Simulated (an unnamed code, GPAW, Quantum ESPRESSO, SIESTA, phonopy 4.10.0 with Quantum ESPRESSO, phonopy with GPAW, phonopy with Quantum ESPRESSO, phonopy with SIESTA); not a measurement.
## BiN (F-43m): modes at Γ in several programs

Is this structure of BiN (F-43m) stable at the zone centre, and do the programs agree?

Method: DFT LDA, scalar-relativistic, plane waves, JTH PAW pseudopotentials (first level), in Quantum ESPRESSO 7.5.

The structure was built from a prototype and need not be the compound's stable phase.

### Step 1. The structure

It takes space group F-43m (No. 216, cubic). The conventional cell has a = 5.405 Å, b = 5.405 Å, c = 5.405 Å, α = 90.00°, β = 90.00°, γ = 90.00°. Nearest to Bi lie 4 N at 2.34 Å. Nearest to N lie 4 Bi at 2.34 Å. Farther neighbours and most contacts between anions are not listed.

### Step 2. A first look

A cheap run with smearing and empty bands tells whether the crystal has a gap, which sets the smearing width and the k meshes later on.

This step: DFT LDA, scalar-relativistic, plane waves, PAW; PAW set soft_1 (unnamed code).

input.yaml reads:

```yaml
crystal:
  lattice:
    - [0.0, 2.70269, 2.70269]
    - [2.70269, 0.0, 2.70269]
    - [2.70269, 2.70269, 0.0]
  atoms:
    - { symbol: Bi, position: [0.0, 0.0, 0.0] }
    - { symbol: "N", position: [0.25, 0.25, 0.25] }
kpoints:
  mp_grid: { grid: [6, 6, 6] }
hamiltonian:
  xc: lda
  pseudopotentials: { kind: paw, paw: { folder: soft_1 }, xc_functional: pbe }
scf:
  occupations: { method: gaussian, width: 0.1 }
output:
  forces: true
  stress: true
  eigenvalues: true
```

On the command line:

```
> dft run input.yaml --threads 4 --pin off --max-ram 9216MiB --backend cpu --events-out ev --progress --plain --runs-dir out
```

Numbers of over 12 decimals in the logs are rounded to 6 here.

Log:

```text
Engine: dft, aarch64-unknown-linux-gnu
Pseudopotentials: kind: paw
Pseudopotential: Bi, paw, valence charge 15, recommended cutoff 420 eV (normal), soft_1/Bi.paw
Pseudopotential: N, paw, valence charge 5, recommended cutoff 420 eV (normal), soft_1/N.paw
Functional definition: SPW92
  exchange = slater_x
  correlation = pw_c
Crystal: 2 atoms, lattice volume = 39.484 Å³
Basis set: ecut = 420 eV, 749 PW (Γ)
Bands: 14, of which v1, the nominal top of the filled ones, is band 10 counted from 1 (9 counted from 0)
Symmetry: 24 space group operations
Space group: F-43m (ITA 216), of the structure as read, at distance tolerance 3.4e-5 Å
k-points: 16 of 216 (time reversal used)
Non-local potential: Bi, projectors of the file, l = 0: 2, l = 1: 2, l = 2: 2, l = 3: 1
Non-local potential: N, projectors of the file, l = 0: 2, l = 1: 2, l = 2: 1
[...]
E_ewald      = -1686.952273
  E_core_change = 0.075223  (= ΣΔE_core)
  E_smearing   = -0.002502  (= −TS)
  E_closure    = -0.000000  (closes the sum)
  Σ components = -12460.037985   (vs F -12460.037985, Δ=0.00e0)
--- Forces (eV/Å), atoms counted from 1 ---
  atom   1  Bi    -0.00000000     0.00000000     0.00000000
  atom   2  N      0.00000000    -0.00000000    -0.00000000
  max |Σ_I F_I| component: 1.11e-16 eV/Å
--- Stress (GPa, compression-positive) ---
        2.057545      -0.000000      -0.000000
        0.000000       2.057545       0.000000
       -0.000000       0.000000       2.057545
  P = ⅓ Tr σ = 2.0575 GPa (20.575 kbar)
--- Band table (eV; the first three rows and the last of 16) ---
  k-point 0: bands = [... 6 lower, 3.6363, 8.2052, 8.2052, 8.2052, 13.5447, 13.5447, 13.5447, 16.9281]
  k-point 1: bands = [... 6 lower, 2.8529, 7.9429, 7.9429, 8.1266, 12.7106, 13.8554, 13.8554, 18.5355]
  k-point 2: bands = [... 6 lower, 1.1320, 7.4994, 7.4994, 7.6856, 12.9733, 14.2255, 14.2255, 18.1701]
  k-point 15: bands = [... 6 lower, -0.6085, 5.4249, 5.6080, 10.6675, 11.1605, 14.2681, 15.9668, 17.0936]
[key lines of the parts left out:]
SCF converged after 7 iterations
Free energy (F): -12460.037985 eV
Fermi energy:    10.619738 eV
```

Wall time 0.45 s (4 threads of Arm Neoverse V2, shared host); peak memory 0.27 GiB; 1.1 s of CPU time.

Numbers from this step:

```
pressure          : 2.058 GPa
volume per atom   : 19.74 Å³
gap on the k-mesh : 0 eV
```

No gap opens on this mesh, so smearing is kept; the start stands at 2.1 GPa.

### Step 3. Relaxing the cell, Quantum ESPRESSO LDA

A level has its own equilibrium cell, which is sought here; levels that aren't relaxed below take the first one's cell. Plane waves with JTH PAW potentials: the basis doesn't move with the atoms and converges with the cutoff.

This step: DFT LDA, scalar-relativistic, plane waves, JTH PAW pseudopotentials (Quantum ESPRESSO 7.5).

relax.py reads:

```python
import os
import numpy as np
from ase.io import read, write
from ase.calculators.espresso import Espresso, EspressoProfile
from ase.constraints import FixSymmetry
from ase.optimize import BFGS
from ase.filters import FrechetCellFilter

def calculator(label):
    return Espresso(profile=EspressoProfile(command='mpirun -n 4 pw.x -nk 4', pseudo_dir=os.path.abspath('pseudo')), directory=label,
                    pseudopotentials={'Bi': 'Bi.upf', 'N': 'N.upf'}, kpts=(14, 14, 14),
                    input_data=dict(ecutwfc=68.0, ecutrho=340.0, occupations='smearing', smearing='fd', degauss=0.00735, conv_thr=1e-10,
                                    mixing_beta=0.7, electron_maxstep=200, tprnfor=True, tstress=True, disk_io='none'))

atoms = read('POSCAR')
atoms.set_constraint(FixSymmetry(atoms, symprec=1e-3))
atoms.calc = calculator('relax')
opt = BFGS(FrechetCellFilter(atoms), trajectory='relax.traj')
if not opt.run(fmax=0.002, steps=80):
    raise RuntimeError('relaxation not converged')
print('cell', atoms.cell.cellpar().round(4), 'volume per atom', round(atoms.get_volume() / len(atoms), 4))
```

POSCAR reads:

```
Bi N 
 1.0000000000000000
     0.0000000000000000    2.7026900000000000    2.7026900000000000
     2.7026900000000000    0.0000000000000000    2.7026900000000000
     2.7026900000000000    2.7026900000000000    0.0000000000000000
 Bi  N  
   1   1
Direct
  0.0000000000000000  0.0000000000000000 -0.0000000000000000
  0.2500000000000000  0.2500000000000000  0.2500000000000000
```

On the command line:

```
> python relax.py
```

Log:

```text
[clock times left out]
Step          Energy          fmax
BFGS:    0   -12393.445089        0.192010
BFGS:    1   -12393.446611        0.139728
BFGS:    2   -12393.448600        0.002944
BFGS:    3   -12393.448606        0.000865
cell [ 3.8418  3.8418  3.8418 60.     60.     60.    ] volume per atom 20.0472
```

Relaxation path:

```
step  energy less that of the first step (eV)  volume (Å³)
   1                                   0.0000        39.48
   2                                  -0.0015        39.65
   3                                  -0.0035        40.08
   4                                  -0.0035        40.09
```

```
conventional cell, symmetrised  before  after  change
                         a (Å)   5.405  5.433  +0.5 %
                         b (Å)   5.405  5.433  +0.5 %
                         c (Å)   5.405  5.433  +0.5 %
              volume (Å³/atom)   19.74  20.05  +1.5 %
```

The relaxed structure:

```cif
data_structure
_symmetry_space_group_name_H-M 'P 1'
_symmetry_Int_Tables_number 1
_cell_length_a 3.8418
_cell_length_b 3.8418
_cell_length_c 3.8418
_cell_angle_alpha 60.000
_cell_angle_beta 60.000
_cell_angle_gamma 60.000
_cell_volume 40.09
loop_
_atom_site_label
_atom_site_type_symbol
_atom_site_fract_x
_atom_site_fract_y
_atom_site_fract_z
_atom_site_occupancy
Bi1 Bi 0.00000 0.00000 0.00000 1
N2 N 0.25000 0.25000 0.25000 1
```

Numbers from this step:

```yaml
volume_per_atom: 20.05 Å³
```

The cutoff is raised for this step, since the stress converges more slowly than the forces and a low one would shrink the cell.

### Step 4. Displaced cells, Quantum ESPRESSO LDA (own cell)

At the zone centre all cells move alike, so single atoms of the unit cell are moved, by 0.02 Å along the few directions that symmetry leaves unlike.

forces.py reads:

```python
import os
import numpy as np
from ase.io import read, write
from ase.calculators.espresso import Espresso, EspressoProfile
from glob import glob

def calculator(label):
    return Espresso(profile=EspressoProfile(command='mpirun -n 4 pw.x -nk 4', pseudo_dir=os.path.abspath('pseudo')), directory=label,
                    pseudopotentials={'Bi': 'Bi.upf', 'N': 'N.upf'}, kpts=(14, 14, 14),
                    input_data=dict(ecutwfc=50.0, ecutrho=250.0, occupations='smearing', smearing='fd', degauss=0.00735, conv_thr=1e-10,
                                    mixing_beta=0.7, electron_maxstep=200, tprnfor=True, tstress=False, disk_io='none'))

forces = []
for name in sorted(glob('POSCAR-*')):
    atoms = read(name, format='vasp')
    atoms.calc = calculator(name.replace('POSCAR', 'disp'))
    forces.append(atoms.get_forces())
    print(name, 'energy', round(atoms.get_potential_energy(), 6), 'eV  largest force', round(float(abs(forces[-1]).max()), 5), 'eV/A', flush=True)
np.save('forces.npy', np.array(forces))
```

POSCAR reads:

```
Bi N 
 1.0000000000000000
     0.0000000000000000    2.7165519999999970    2.7165519999999983
     2.7165520000000001    0.0000000000000000    2.7165519999999992
     2.7165520000000001    2.7165519999999979    0.0000000000000000
 Bi  N  
   1   1
Direct
  0.0000000000000000  0.0000000000000000  0.0000000000000000
  0.2499999999999999  0.2500000000000001  0.2500000000000000
```

displace.py reads:

```python
import phonopy
from phonopy.interface.calculator import read_crystal_structure, write_supercells_with_displacements

cell, info = read_crystal_structure('POSCAR', interface_mode='vasp')
ph = phonopy.Phonopy(cell, supercell_matrix=[1, 1, 1], primitive_matrix='P')
ph.generate_displacements(distance=0.02)
write_supercells_with_displacements('vasp', ph.supercell, ph.supercells_with_displacements)
ph.save('phonopy_disp.yaml')
print(len(ph.supercells_with_displacements), 'displaced supercells of', len(ph.supercell), 'atoms')
```

On the command line:

```
> python displace.py
> python forces.py
```

Log:

```text
POSCAR-001 energy -12393.418381 eV  largest force 0.07531 eV/A
POSCAR-002 energy -12393.418381 eV  largest force 0.07527 eV/A
```

The largest force component is 0.075 eV/Å. The forces are taken at 50 Ry, well under the cutoff of the relaxation, so they carry a larger basis error.

### Step 5. Force constants by phonopy, Quantum ESPRESSO LDA (own cell)

Forces over shifts give the constants, symmetry fills in the rest, and the drift of the forces is removed so that the acoustic modes vanish at Γ.

phonons.py reads:

```python
import numpy as np
import phonopy

ph = phonopy.load('phonopy_disp.yaml', produce_fc=False, is_nac=False)
f = np.load('forces.npy')
ph.forces = f - f.mean(axis=1, keepdims=True)
ph.produce_force_constants()
ph.symmetrize_force_constants()
ph.run_qpoints([[0, 0, 0]])
print('THz', np.round(ph.qpoints.frequencies[0], 3))
ph.set_irreps([0, 0, 0], degeneracy_tolerance=0.05)
ph.show_irreps()
```

On the command line:

```
> python phonons.py
```

Log:

```text
THz [-0.    -0.     0.     9.956  9.956  9.956]

-------------------------------
  Irreducible representations
-------------------------------
q-point: [0. 0. 0.]
Point group: -43m
Point group at q-point: -43m

Original rotation matrices:

     1         2         3         4         5         6
 --------  --------  --------  --------  --------  --------
  1  0  0   0  1  0   0  0  1  -1 -1 -1  -1 -1 -1   1  0  0
  0  1  0   0  0  1  -1 -1 -1   1  0  0   0  0  1  -1 -1 -1
  0  0  1  -1 -1 -1   1  0  0   0  1  0   0  1  0   0  0  1

     7         8         9        10        11        12
 --------  --------  --------  --------  --------  --------
  0  1  0   0  0  1  -1 -1 -1   1  0  0   0  1  0   0  0  1
  1  0  0   0  1  0   1  0  0   0  1  0   0  0  1  -1 -1 -1
 -1 -1 -1   1  0  0   0  0  1  -1 -1 -1   1  0  0   0  1  0

    13        14        15        16        17        18
 --------  --------  --------  --------  --------  --------
  1  0  0   0  1  0   0  0  1  -1 -1 -1   0  1  0   0  0  1
 -1 -1 -1   1  0  0   0  1  0   0  0  1  -1 -1 -1   1  0  0
  0  1  0   0  0  1  -1 -1 -1   1  0  0   0  0  1  -1 -1 -1

    19        20        21        22        23        24
 --------  --------  --------  --------  --------  --------
 -1 -1 -1   1  0  0   0  0  1  -1 -1 -1   1  0  0   0  1  0
  0  1  0   0  0  1   1  0  0   0  1  0   0  0  1  -1 -1 -1
  1  0  0   0  1  0   0  1  0   0  0  1  -1 -1 -1   1  0  0

Transformation matrix:

 0.000  0.500  0.500
-0.500 -0.500  0.000
 0.500  0.000  0.500

Rotation matrices after transformation matrix:

     E        S4        C2        S4        C2        sgd
 --------  --------  --------  --------  --------  --------
  1  0  0   0  1  0  -1  0  0   0 -1  0   1  0  0   0  1  0
  0  1  0  -1  0  0   0 -1  0   1  0  0   0 -1  0   1  0  0
  0  0  1   0  0 -1   0  0  1   0  0 -1   0  0 -1   0  0  1

    C2        sgd       C3        sgd       C3        S4
 --------  --------  --------  --------  --------  --------
 -1  0  0   0 -1  0   0  0  1   0  0 -1   0  0  1   0  0 -1
  0  1  0  -1  0  0   1  0  0   0  1  0  -1  0  0   0 -1  0
  0  0 -1   0  0  1   0  1  0  -1  0  0   0 -1  0   1  0  0

    C3        sgd       C3        S4        C3        S4
 --------  --------  --------  --------  --------  --------
  0  0 -1   0  0  1   0  0 -1   0  0  1   0  1  0  -1  0  0
  1  0  0   0  1  0  -1  0  0   0 -1  0   0  0  1   0  0 -1
  0 -1  0   1  0  0   0  1  0  -1  0  0   1  0  0   0  1  0

    C3        sgd       C3        sgd       C3        S4
 --------  --------  --------  --------  --------  --------
  0 -1  0   1  0  0   0 -1  0   1  0  0   0  1  0  -1  0  0
  0  0  1   0  0 -1   0  0 -1   0  0  1   0  0 -1   0  0  1
 -1  0  0   0 -1  0   1  0  0   0  1  0  -1  0  0   0 -1  0

Character table:

  1 (  -0.000): T2
    ( 3,   0.0) ( 1, 180.0) ( 1, 180.0) ( 1, 180.0) ( 1, 180.0) ( 1,   0.0)
    ( 1, 180.0) ( 1,   0.0) ( 0,   0.0) ( 1,   0.0) ( 0,   0.0) ( 1, 180.0)
    ( 0,   0.0) ( 1,   0.0) ( 0,   0.0) ( 1, 180.0) ( 0,   0.0) ( 1, 180.0)
    ( 0,   0.0) ( 1,   0.0) ( 0,   0.0) ( 1,   0.0) ( 0,   0.0) ( 1, 180.0)

  4 (   9.956): T2
    ( 3,   0.0) ( 1, 180.0) ( 1, 180.0) ( 1, 180.0) ( 1, 180.0) ( 1,   0.0)
    ( 1, 180.0) ( 1,   0.0) ( 0,   0.0) ( 1,   0.0) ( 0,   0.0) ( 1, 180.0)
    ( 0,   0.0) ( 1,   0.0) ( 0,   0.0) ( 1, 180.0) ( 0,   0.0) ( 1, 180.0)
    ( 0,   0.0) ( 1,   0.0) ( 0,   0.0) ( 1,   0.0) ( 0,   0.0) ( 1, 180.0)
```

Numbers from this step:

```yaml
highest_optical_zone_centre_mode_no_lo_to_term: 332.1 cm⁻¹
lowest_optical_zone_centre_mode: 332.1 cm⁻¹
```

No LO-TO term; unit eigenvectors of the mass-weighted matrix. Modes at Γ, with each element's share of the kinetic energy:

```
mode  frequency (cm⁻¹)  symmetry  Bi %  N %
   1               0.0        T2    94    6
   2               0.0        T2    94    6
   3               0.0        T2    94    6
   4             332.1        T2     6   94
   5             332.1        T2     6   94
   6             332.1        T2     6   94
```

Displacements in mode 6 (332.1 cm⁻¹), the largest set to 1:
```
Bi1  0.00 -0.07  0.00
N2   0.00  1.00  0.00
```

The lowest optical mode at Γ lies at 332 cm⁻¹.

### Step 6. The level's own cell, SIESTA LDA DZP

A level has its own equilibrium cell, which is sought here; levels that aren't relaxed below take the first one's cell. Strictly confined atomic orbitals (DZP) keep the basis small; forces then carry an error of the basis and a ripple from the real-space grid.

This step: DFT LDA, numerical atomic orbitals (DZP), PseudoDojo norm-conserving pseudopotentials converted to PSML (SIESTA 5.4.2).

relax.py reads:

```python
import os
import numpy as np
from ase.io import read, write
from ase.units import Rydberg
from ase.calculators.siesta import Siesta
from ase.calculators.siesta.parameters import Species
from ase.constraints import FixSymmetry
from ase.optimize import BFGS
from ase.filters import FrechetCellFilter

def calculator(label):
    return Siesta(label='siesta', directory=label, command='mpirun -n 4 siesta < PREFIX.fdf > PREFIX.out', xc='PW92', basis_set='DZP',
                  energy_shift=0.02 * Rydberg, mesh_cutoff=800 * Rydberg, spin='non-polarized', pseudo_path=os.path.abspath('pseudo'), symlink_pseudos=True,
                  species=[Species(symbol=e, basis_set='DZP', pseudopotential=e + '.psml') for e in ['Bi', 'N']],
                  fdf_arguments={'kgrid.MonkhorstPack': ['14 0 0 0.0', '0 14 0 0.0', '0 0 14 0.0'], 'SCF.DM.Tolerance': 1e-6, 'MaxSCFIterations': 200, 'SCF.MustConverge': True,
                                 'ElectronicTemperature': '0.1 eV', 'SCF.Mixer.Weight': 0.2, 'SCF.Mixer.History': 8, 'Diag.ParallelOverK': True,
                                 'Grid.CellSampling': ['0.5 0.5 0.0', '0.5 0.0 0.5', '0.0 0.5 0.5']})

atoms = read('POSCAR')
atoms.set_constraint(FixSymmetry(atoms, symprec=1e-3))
atoms.calc = calculator('relax')
opt = BFGS(FrechetCellFilter(atoms), trajectory='relax.traj')
if not opt.run(fmax=0.002, steps=80):
    raise RuntimeError('relaxation not converged')
print('cell', atoms.cell.cellpar().round(4), 'volume per atom', round(atoms.get_volume() / len(atoms), 4))
```

POSCAR is that of step 4.

On the command line:

```
> python relax.py
```

Log:

```text
[clock times left out]
Step          Energy          fmax
BFGS:    0    -2507.416866        0.141581
BFGS:    1    -2507.417587        0.094257
BFGS:    2    -2507.418175        0.001601
cell [ 3.8302  3.8302  3.8302 60.     60.     60.    ] volume per atom 19.8661
```

Relaxation path:

```
step  energy less that of the first step (eV)  largest force (eV/Å)  volume (Å³)
   1                                   0.0000                0.0011        40.09
   2                                  -0.0007                0.0008        39.97
   3                                  -0.0013                0.0001        39.73
```

```
conventional cell, symmetrised  before  after  change
                         a (Å)   5.433  5.417  -0.3 %
                         b (Å)   5.433  5.417  -0.3 %
                         c (Å)   5.433  5.417  -0.3 %
              volume (Å³/atom)   20.05  19.87  -0.9 %
```

The relaxed structure:

```cif
data_structure
_symmetry_space_group_name_H-M 'P 1'
_symmetry_Int_Tables_number 1
_cell_length_a 3.8302
_cell_length_b 3.8302
_cell_length_c 3.8302
_cell_angle_alpha 60.000
_cell_angle_beta 60.000
_cell_angle_gamma 60.000
_cell_volume 39.73
loop_
_atom_site_label
_atom_site_type_symbol
_atom_site_fract_x
_atom_site_fract_y
_atom_site_fract_z
_atom_site_occupancy
Bi1 Bi 0.00000 0.00000 0.00000 1
N2 N 0.25000 0.25000 0.25000 1
```

Worked out from the results:

```yaml
volume_per_atom: 19.87 Å³
```

Its volume is 0.9 % below that of the first level.

### Step 7. Displaced cells, SIESTA LDA DZP (own cell)

forces.py reads:

```python
import os
import numpy as np
from ase.io import read, write
from ase.units import Rydberg
from ase.calculators.siesta import Siesta
from ase.calculators.siesta.parameters import Species
from glob import glob

def calculator(label):
    return Siesta(label='siesta', directory=label, command='mpirun -n 4 siesta < PREFIX.fdf > PREFIX.out', xc='PW92', basis_set='DZP',
                  energy_shift=0.02 * Rydberg, mesh_cutoff=800 * Rydberg, spin='non-polarized', pseudo_path=os.path.abspath('pseudo'), symlink_pseudos=True,
                  species=[Species(symbol=e, basis_set='DZP', pseudopotential=e + '.psml') for e in ['Bi', 'N']],
                  fdf_arguments={'kgrid.MonkhorstPack': ['14 0 0 0.0', '0 14 0 0.0', '0 0 14 0.0'], 'SCF.DM.Tolerance': 1e-6, 'MaxSCFIterations': 200, 'SCF.MustConverge': True,
                                 'ElectronicTemperature': '0.1 eV', 'SCF.Mixer.Weight': 0.2, 'SCF.Mixer.History': 8, 'Diag.ParallelOverK': True,
                                 'Grid.CellSampling': ['0.5 0.5 0.0', '0.5 0.0 0.5', '0.0 0.5 0.5']})

forces = []
for name in sorted(glob('POSCAR-*')):
    atoms = read(name, format='vasp')
    atoms.calc = calculator(name.replace('POSCAR', 'disp'))
    forces.append(atoms.get_forces())
    print(name, 'energy', round(atoms.get_potential_energy(), 6), 'eV  largest force', round(float(abs(forces[-1]).max()), 5), 'eV/A', flush=True)
np.save('forces.npy', np.array(forces))
```

POSCAR reads:

```
Bi N 
 1.0000000000000000
     0.0000000000000000    2.7083454999999992    2.7083455000000005
     2.7083455000000001    0.0000000000000000    2.7083454999999996
     2.7083455000000001    2.7083454999999983    0.0000000000000000
 Bi  N  
   1   1
Direct
  0.0000000000000000  0.0000000000000000  0.0000000000000000
  0.2500000000000000  0.2500000000000000  0.2500000000000001
```

displace.py is that of step 4.

On the command line:

```
> python displace.py
> python forces.py
```

Log:

```text
POSCAR-001 energy -2507.393077 eV  largest force 0.09924 eV/A
POSCAR-002 energy -2507.393101 eV  largest force 0.09906 eV/A
```

Worked out from the results:

```
net force left over, by displaced cell : 2.60e-4, 9.30e-4 eV/Å
```

The largest force component is 0.099 eV/Å.

(Continued in part 2 of 2.)

[Host names and launcher messages were left out of these logs when they were recorded.]

[Logs are printed without paths, hosts, clocks, repeated set-up lines and the standing remarks that a program may print on its own settings, such as how far it seeks lower states.]

[Hosts, paths, dates, database ids (printed as entryN), source tags and the programs' standing remarks are cut or masked in the printed files.]
